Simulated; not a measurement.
2H-CrSeTe bilayer (like faces together) in a perpendicular field. The cell holds 6 atoms: 2 Te, 2 Cr and 2 Se. Its edges and angles: a = 3.467 Å, b = 3.467 Å, c = 27.137 Å, α = 90.0°, β = 90.0°, γ = 120.0°. Regions: layer 1: 2H-CrSeTe, 3 atoms (1 Te, 1 Cr and 1 Se); layer 2: 2H-CrSeTe, 3 atoms (1 Te, 1 Cr and 1 Se). Vacuum lies along c. The calculation used plane-wave DFT, PBEsol-D3(BJ), built-in PAW (and 4 further levels or steps), with cutoff 420 eV, 18×18×1 k-mesh, smearing width 0.02585 eV, 2 layers, stack 2H-CrSeTe bilayer (like faces together), PAW set soft 2 in one of its runs. The gap without field is none and the work function, upper face is 4.29 eV. The step between the vacuum levels is -0.0334 eV and the equivalent conductor thickness, atoms held is 11.8 Å. The equivalent conductor thickness, atoms relaxed is 11.8 Å and the largest split over 2k that stays linear in k at -0.2 V/Å is 0.250 eV Å. It took 13 runs, 10 min in all on 4 threads of Intel Xeon Platinum 8488C (Sapphire Rapids), shared host (the runs of this entry). The induced dipole equals that of a perfect conductor 11.81 Å thick, while the outer atoms lie 9.14 Å apart. The two faces differ: the vacuum level above lies 0.03 eV lower than the one below. The program's warnings: dispersion switch in reach and xc potential rough in thin density. There is no gap over 0.03 eV, with or without the field. The main runs have no spin polarisation; a magnetic state could lie lower and would change these results. The field series itself is without spin-orbit coupling.

[Hosts, paths, dates, database ids (printed as entryN), source tags and the programs' standing remarks are cut or masked in the printed files.]

[Maps of the electrostatic potential energy from the program leave out the sawtooth potential of an applied field or a dipole correction, so their vacuum need not be flat; planar profiles and work functions include it.]
